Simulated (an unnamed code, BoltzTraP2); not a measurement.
# Strain and the band edges of KRbBr2 (invented, alpha-NaFeO2 type)

Aim: how do the band edges of KRbBr2 (invented, alpha-NaFeO2 type) move and split under small strains? The cell was relaxed beforehand at this level; its volume lies 1.8 % over that of the starting entry.

Program: the unnamed code. Level of theory: DFT PBE, scalar-relativistic, plane waves, PAW. Results are calculated unless marked as measured.

**1. The starting structure**

The structure is trigonal, space group R-3m (No. 166). Conventional cell: a = 4.847 Å, b = 4.847 Å, c = 23.767 Å, α = 90.00°, β = 90.00°, γ = 120.00°. Nearest to K lie 6 Br at 3.38 Å. Rb has 6 Br at 3.48 Å nearest. Nearest to Br lie 3 K at 3.38 Å and 3 Rb at 3.48 Å. Farther neighbours and most contacts between anions are not listed.

**2. Tight relaxation**

The runs that follow take small differences, which need a base closer to rest than an ordinary relaxation gives.

The input, input.yaml:

```yaml
crystal:
  lattice:
    - [2.4234317073, 1.3991691162, 7.9222997444]
    - [-2.4234317073, 1.3991691162, 7.9222997444]
    - [0.0, -2.7983377295, 7.9222998332]
  atoms:
    - { symbol: K, position: [1.0, 0.0, 0.0] }
    - { symbol: Rb, position: [0.5, 0.5, 0.5] }
    - { symbol: Br, position: [0.2538448734, 0.2538448734, 0.2538448734] }
    - { symbol: Br, position: [0.7461551266, 0.7461551266, 0.7461551266] }
kpoints:
  mp_grid: { grid: [6, 6, 6] }
hamiltonian:
  xc: pbe
scf:
  occupations: { method: fixed }
output:
  forces: true
  stress: true
  eigenvalues: true
relax:
  adjacent_minimum: "off"
  f_tol: 0.001
  max_steps: 60
  cell: { stress_tol: 0.01 }
```

On the command line:

```console
dft run input.yaml --threads 2 --pin off --max-ram 5120MiB --backend cpu --events-out ev --progress --plain --runs-dir out
```

Numbers of over 12 decimals in the logs are rounded to 6 here.

The program printed:

```text
[...]
cell:  # Å, volume = 161.5389 Å³
    - [2.424635, 1.399864, 7.932201]
    - [-2.424635, 1.399864, 7.932201]
    - [0, -2.799727, 7.932201]
  atoms:
    - { symbol: K, position: [1.0, 1.1102230246251565e-16, 5.551115123125783e-17] }
    - { symbol: Rb, position: [0.500000, 0.500000, 0.500000] }
    - { symbol: Br, position: [0.253833, 0.253833, 0.253833] }
    - { symbol: Br, position: [0.746167, 0.746167, 0.746167] }
[key lines of the parts left out:]
SCF converged after 8 iterations
Free energy (F): -10378.564691 eV
Fermi energy:    0.778308 eV
P = ⅓ Tr σ = -0.0004 GPa (-0.004 kbar)
```

Run time: 10 s. Hardware: 2 threads of Arm Neoverse V2, shared host; peak memory 0.45 GiB.

Relaxation path:

| step | energy less that of the first step (eV) | largest force component (eV/Å) | pressure (GPa) | volume (Å³) |
| --- | --- | --- | --- | --- |
| 1 | 0.0000 | 0.0002 | 0.03 | 161.18 |
| 2 | 0.0000 | 0.0001 | 0.02 | 161.33 |
| 3 | 0.0000 | 0.0002 | 0.00 | 161.54 |
| 4* | 0.0000 | 0.0002 | 0.00 | 161.54 |

Relaxation steps marked * repeat the geometry before them on a plane-wave basis chosen anew for their cell, so energy and pressure can jump there.

The run keeps the 12 symmetry operations that it works with, so distortions that break them were not tested.

| conventional cell, symmetrised | before | after | change |
| --- | --- | --- | --- |
| a (Å) | 4.847 | 4.849 | +0.0 % |
| b (Å) | 4.847 | 4.849 | +0.0 % |
| c (Å) | 23.767 | 23.797 | +0.1 % |
| volume (Å³/atom) | 40.29 | 40.38 | +0.2 % |

Final coordinates:

```xyz
4
Lattice="2.4246 1.3999 7.9322 -2.4246 1.3999 7.9322 0.0000 -2.7997 7.9322" Properties=species:S:1:pos:R:3 pbc="T T T"
K     2.4246    1.3999    7.9322
Rb    0.0000    0.0000   11.8983
Br    0.0000    0.0000    6.0404
Br    0.0000    0.0000   17.7562
```

Numbers from this step:

| Item | Value |
| --- | --- |
| free energy | -10378.5647 eV |
| pressure | -4.46e-4 GPa |
| energy per atom | -2594.6412 eV |
| volume per atom | 40.38 Å³ |
| VBM k | 0, 0, 0 |
| CBM k | 0, 0, 0 |
| gap on the ground-state mesh | 4.233 eV |
| direct gap on the ground-state mesh | 4.233 eV |

The cell grew by 0.2 % in volume.

**3. Curvature at the band edges**

The curvature is taken from levels at small steps around each extremum, in 13 directions and at two step lengths.

The input, input.yaml:

```yaml
crystal:
  lattice:
    - [2.4246347581, 1.3998636981, 7.9322013412]
    - [-2.4246347581, 1.3998636981, 7.9322013412]
    - [0.0, -2.7997268927, 7.93220143]
  atoms:
    - { symbol: K, position: [1.0, 0.0, 0.0] }
    - { symbol: Rb, position: [0.5, 0.5, 0.5] }
    - { symbol: Br, position: [0.2538333412, 0.2538333412, 0.2538333412] }
    - { symbol: Br, position: [0.7461666588, 0.7461666588, 0.7461666588] }
kpoints:
  mp_grid: { grid: [6, 6, 6] }
hamiltonian:
  xc: pbe
scf:
  occupations: { method: gaussian, width: 0.01 }
  n_extra_bands: 10
output:
  eigenvalues: true
  eigenstates:
    kpoints:
      - [0.0, 0.0, 0.0]
      - [0.003087141, -0.003087141, 0.0]
      - [0.001782362, 0.001782362, -0.003564723]
      - [0.010099592, 0.010099592, 0.010099593]
      - [0.003443258, -0.000922618, -0.00252064]
      - [0.000922618, -0.003443258, 0.00252064]
      - [0.009324429, 0.004958552, 0.00714149]
      - [-0.004958552, -0.009324429, -0.00714149]
      [... 98 more points cut here ...]
checkpoint:
  read: start.run
  write: ck
  compress: false
  write_wavefunctions: false
  write_every: 100000
```

The program printed:

```text
Warning: checkpoint.read: basis.xc_grid differs: saved 2, current 1 (points along each axis for each point of the dense box; where the key is left out runs that use forces, runs that use the stress, dielectric runs by a finite field, finite-displacement phonons, runs of phonons.displacement_patterns under a GGA or a meta-GGA, phonons by method: dfpt, dielectric runs by the response, runs on support functions, runs on [...]
[...]
--- Band table (eV; the first three rows and the last of 32) ---
  k-point 0: bands = [... 12 lower, 0.4764, 0.7725, 0.7725, 0.7783, 5.0118, 7.3249, 7.9929, 8.1848, ... 6 higher]
  k-point 1: bands = [... 12 lower, 0.4743, 0.4873, 0.7131, 0.7200, 5.5616, 7.4858, 7.8720, 8.2304, ... 6 higher]
  k-point 2: bands = [... 12 lower, 0.3202, 0.4723, 0.5760, 0.6174, 6.6740, 7.3080, 7.7213, 8.5192, ... 6 higher]
  k-point 31: bands = [... 12 lower, 0.6103, 0.6103, 0.6278, 0.6278, 6.1527, 6.2818, 7.7090, 8.3355, ... 6 higher]
[key lines of the parts left out:]
SCF converged after 2 iterations
Free energy (F): -10378.564886 eV
Fermi energy:    2.895054 eV
```

The job ended after 9.4 s (2 threads; peak memory 0.48 GiB).

This step gave:

* free energy: -10378.5649 eV
* gap: 4.234 eV
* least direct gap at the extrema: 4.234 eV

Principal masses from central differences at 0.008 and 0.03 1/Å; none where several bands meet, where no mass tensor could be fitted or where the gap at the point is too small for a parabola; none for the valence maximum, since another band lies close below it and the curvature changes within a few kT or between the two step lengths. Band extrema:

| band | point | k1 | k2 | k3 | valleys in the zone | degeneracy | E - E_VBM (eV) | direct gap there (eV) | m1 (m_e) | m2 (m_e) | m3 (m_e) | DOS mass of one valley (m_e) | conductivity mass (m_e) | non-parabolicity (1/eV) |
| --- | --- | --- | --- | --- | --- | --- | --- | --- | --- | --- | --- | --- | --- | --- |
| conduction | Γ | 0 | 0 | 0 | 1 | 1 | 4.234 | 4.234 | 0.387 | 0.387 | 0.387 | 0.387 | 0.387 | - |
| valence | Γ | 0 | 0 | 0 | 1 | 1 | 0 | 4.234 | - | - | - | - | - | - |

The refined gap is 4.234 eV, within a few meV of the value on the ground-state mesh.

**4. Strained cell: uniform, +0.5 %**

Uniform scaling of the cell gives the volume potentials and the stiffness against it.

The cell differs from the one that the last finished run ended in (a 8.412 → 8.454 Å, b 8.412 → 8.454 Å, c 8.412 → 8.454 Å).

The input, input.yaml:

```yaml
crystal:
  lattice:
    - [2.4367579319, 1.4068630166, 7.9718623479]
    - [-2.4367579319, 1.4068630166, 7.9718623479]
    - [0.0, -2.8137255272, 7.9718624372]
  atoms:
    - { symbol: K, position: [1.0, 0.0, 0.0] }
    - { symbol: Rb, position: [0.5, 0.5, 0.5] }
    - { symbol: Br, position: [0.2538333412, 0.2538333412, 0.2538333412] }
    - { symbol: Br, position: [0.7461666588, 0.7461666588, 0.7461666588] }
kpoints:
  mp_grid: { grid: [6, 6, 6] }
hamiltonian:
  xc: pbe
scf:
  occupations: { method: gaussian, width: 0.01 }
  n_extra_bands: 7
output:
  forces: true
  stress: true
  eigenvalues: true
  eigenstates: { kpoints: [[0.0, 0.0, 0.0], [0.0, 0.0, 0.0]] }
  write_potential: true
  volumetric_format: npy
relax:
  adjacent_minimum: "off"
  f_tol: 0.002
  max_steps: 30
```

The program printed:

```text
[...]
--- Relaxed structure (2 steps of the walk, 2 accepted, 0 SCFs on fresh bases) ---
  F+E_penalty+E_count = -10378.56328232 eV   max|allowed force component| = 9.535e-4 eV/Å
  atoms:
    - { symbol: K, position: [1.0, 0.0, 0.0] }
    - { symbol: Rb, position: [0.500000, 0.500000, 0.500000] }
    - { symbol: Br, position: [0.253796, 0.253796, 0.253796] }
    - { symbol: Br, position: [0.746204, 0.746204, 0.746204] }
[key lines of the parts left out:]
SCF converged after 4 iterations
Free energy (F): -10378.563282 eV
Fermi energy:    2.784088 eV
P = ⅓ Tr σ = -0.1823 GPa (-1.823 kbar)
```

Elapsed: 6.4 s, on 2 threads; peak memory 0.46 GiB; 12 s of CPU time.

Hardly anything moved in the relaxation; the energy changed by under 0.2 meV an atom.

From the run's Fermi level; bands 1 to 16 are filled. Levels at the listed points:

| k1 | k2 | k3 | band 14 (eV) | band 15 (eV) | band 16 (eV) | band 17 (eV) | band 18 (eV) | band 19 (eV) |
| --- | --- | --- | --- | --- | --- | --- | --- | --- |
| 0 | 0 | 0 | -2.104 | -2.104 | -2.099 | 2.099 | 4.412 | 5.098 |
| 0 | 0 | 0 | -2.104 | -2.104 | -2.099 | 2.099 | 4.412 | 5.098 |

The pressure is -0.18 GPa.

**5. Strained cell: uniform, -0.5 %**

The opposite sign, so that central differences cancel the even orders.

The cell differs from the one that the last finished run ended in (a 8.454 → 8.370 Å, b 8.454 → 8.370 Å, c 8.454 → 8.370 Å).

input.yaml: that of step 4 with these lines changed.

```diff
@@ -2,5 +2,5 @@
   lattice:
-    - [2.4367579319, 1.4068630166, 7.9718623479]
-    - [-2.4367579319, 1.4068630166, 7.9718623479]
-    - [0.0, -2.8137255272, 7.9718624372]
+    - [2.4125115843, 1.3928643796, 7.8925403345]
+    - [-2.4125115843, 1.3928643796, 7.8925403345]
+    - [0.0, -2.7857282582, 7.8925404229]
   atoms:
```

The program printed:

```text
[...]
Crystal: 4 atoms, lattice volume = 159.128 Å³
Basis set: ecut = 420 eV, 3009 PW (Γ), FFT grids on a1−a2, a2, −a2+a3, exchange–correlation on 72×120×72 points (8 copies of the dense FFT grid, shifted against one another)
Bands: 23, of which v1, the nominal top of the filled ones, is band 16 counted from 1 (15 counted from 0)
Symmetry: 12 space group operations
[...]
--- Relaxed structure (2 steps of the walk, 2 accepted, 0 SCFs on fresh bases) ---
  F+E_penalty+E_count = -10378.56323912 eV   max|allowed force component| = 9.930e-4 eV/Å
  atoms:
    - { symbol: K, position: [1.000000, 0.0, 0.0] }
    - { symbol: Rb, position: [0.500000, 0.500000, 0.5] }
    - { symbol: Br, position: [0.253880, 0.253880, 0.253880] }
    - { symbol: Br, position: [0.746120, 0.746120, 0.746120] }
[key lines of the parts left out:]
SCF converged after 4 iterations
Free energy (F): -10378.563239 eV
Fermi energy:    3.008820 eV
P = ⅓ Tr σ = 0.1961 GPa (1.961 kbar)
```

Wall time 6.2 s (2 threads); peak memory 0.45 GiB; 12 s of CPU time.

No atom moved by 0.005 Å in the relaxation.

From the run's Fermi level; bands 1 to 16 are filled. Levels at the listed points:

| k1 | k2 | k3 | band 14 (eV) | band 15 (eV) | band 16 (eV) | band 17 (eV) | band 18 (eV) | band 19 (eV) |
| --- | --- | --- | --- | --- | --- | --- | --- | --- |
| 0 | 0 | 0 | -2.141 | -2.141 | -2.135 | 2.135 | 4.447 | 5.095 |
| 0 | 0 | 0 | -2.141 | -2.141 | -2.135 | 2.135 | 4.447 | 5.095 |

The pressure is 0.20 GPa.

**6. Strained cell: along x, +0.5 %**

A stretch along x gives the potentials and stresses for that axis.

The cell differs from the one that the last finished run ended in (a 8.370 → 8.415 Å, b 8.370 → 8.415 Å, c 8.370 → 8.412 Å).

input.yaml: that of step 5 with these lines changed.

```diff
@@ -2,5 +2,5 @@
   lattice:
-    - [2.4125115843, 1.3928643796, 7.8925403345]
-    - [-2.4125115843, 1.3928643796, 7.8925403345]
-    - [0.0, -2.7857282582, 7.8925404229]
+    - [2.4367579319, 1.3998636981, 7.9322013412]
+    - [-2.4367579319, 1.3998636981, 7.9322013412]
+    - [0.0, -2.7997268927, 7.93220143]
   atoms:
```

The program printed:

```text
[...]
Crystal: 4 atoms, lattice volume = 162.347 Å³
Basis set: ecut = 420 eV, 3175 PW (Γ), FFT grids on a1−a2, a2, −a2+a3, exchange–correlation on 72×120×72 points (8 copies of the dense FFT grid, shifted against one another)
Bands: 23, of which v1, the nominal top of the filled ones, is band 16 counted from 1 (15 counted from 0)
Symmetry: 4 space group operations
[...]
--- Relaxed structure (1 steps of the walk, 1 accepted, 0 SCFs on fresh bases) ---
  F+E_penalty+E_count = -10378.56441979 eV   max|allowed force component| = 9.715e-4 eV/Å
  atoms:
    - { symbol: K, position: [1.0, 0.0, 0.0] }
    - { symbol: Rb, position: [0.5, 0.5, 0.500000] }
    - { symbol: Br, position: [0.2538333412, 0.2538333412, 0.2538333412] }
    - { symbol: Br, position: [0.7461666588, 0.7461666588, 0.7461666588] }
[key lines of the parts left out:]
SCF converged after 6 iterations
Free energy (F): -10378.564420 eV
Fermi energy:    2.859518 eV
P = ⅓ Tr σ = -0.0623 GPa (-0.623 kbar)
```

The job ended after 7.2 s (2 threads; peak memory 0.53 GiB; 14 s of CPU time).

Hardly anything moved in the relaxation; the energy changed by under 0.2 meV an atom.

From the run's Fermi level; bands 1 to 16 are filled. Levels at the listed points:

| k1 | k2 | k3 | band 14 (eV) | band 15 (eV) | band 16 (eV) | band 17 (eV) | band 18 (eV) | band 19 (eV) |
| --- | --- | --- | --- | --- | --- | --- | --- | --- |
| 0 | 0 | 0 | -2.123 | -2.116 | -2.109 | 2.109 | 4.423 | 5.107 |
| 0 | 0 | 0 | -2.123 | -2.116 | -2.109 | 2.109 | 4.423 | 5.107 |

**7. Strained cell: along x, -0.5 %**

The opposite sign, so that central differences cancel the even orders.

The cell differs from the one that the last finished run ended in (γ 33.7 → 33.3°; other edges change by under 0.2 %).

input.yaml: that of step 6 with these lines changed.

```diff
@@ -2,4 +2,4 @@
   lattice:
-    - [2.4367579319, 1.3998636981, 7.9322013412]
-    - [-2.4367579319, 1.3998636981, 7.9322013412]
+    - [2.4125115843, 1.3998636981, 7.9322013412]
+    - [-2.4125115843, 1.3998636981, 7.9322013412]
     - [0.0, -2.7997268927, 7.93220143]
```

The program printed:

```text
[...]
Crystal: 4 atoms, lattice volume = 160.731 Å³
Basis set: ecut = 420 eV, 3107 PW (Γ), FFT grids on a1−a2, a2, −a2+a3, exchange–correlation on 72×120×72 points (8 copies of the dense FFT grid, shifted against one another)
Bands: 23, of which v1, the nominal top of the filled ones, is band 16 counted from 1 (15 counted from 0)
Symmetry: 4 space group operations
[...]
--- Relaxed structure (1 steps of the walk, 1 accepted, 0 SCFs on fresh bases) ---
  F+E_penalty+E_count = -10378.56442754 eV   max|allowed force component| = 9.715e-4 eV/Å
  atoms:
    - { symbol: K, position: [1.0, 0.0, 0.0] }
    - { symbol: Rb, position: [0.5, 0.5, 0.500000] }
    - { symbol: Br, position: [0.2538333412, 0.2538333412, 0.2538333412] }
    - { symbol: Br, position: [0.7461666588, 0.7461666588, 0.7461666588] }
[key lines of the parts left out:]
SCF converged after 6 iterations
Free energy (F): -10378.564428 eV
Fermi energy:    2.932232 eV
P = ⅓ Tr σ = 0.0635 GPa (0.635 kbar)
```

The job ended after 7.1 s (2 threads; peak memory 0.52 GiB).

Hardly anything moved in the relaxation; the energy changed by under 0.2 meV an atom.

From the run's Fermi level; bands 1 to 16 are filled. Levels at the listed points:

| k1 | k2 | k3 | band 14 (eV) | band 15 (eV) | band 16 (eV) | band 17 (eV) | band 18 (eV) | band 19 (eV) |
| --- | --- | --- | --- | --- | --- | --- | --- | --- |
| 0 | 0 | 0 | -2.131 | -2.125 | -2.123 | 2.123 | 4.436 | 5.087 |
| 0 | 0 | 0 | -2.131 | -2.125 | -2.123 | 2.123 | 4.436 | 5.087 |

(Part 1 of 2 ends here.)

[Launcher and loader lines and one remark on files are left out of these logs.]

[Logs are printed without paths, hosts, clocks, repeated set-up lines and the standing remarks that a program may print on its own settings, such as how far it seeks lower states.]

[Hosts, paths, dates, database ids (printed as entryN), source tags and the programs' standing remarks are cut or masked in the printed files.]
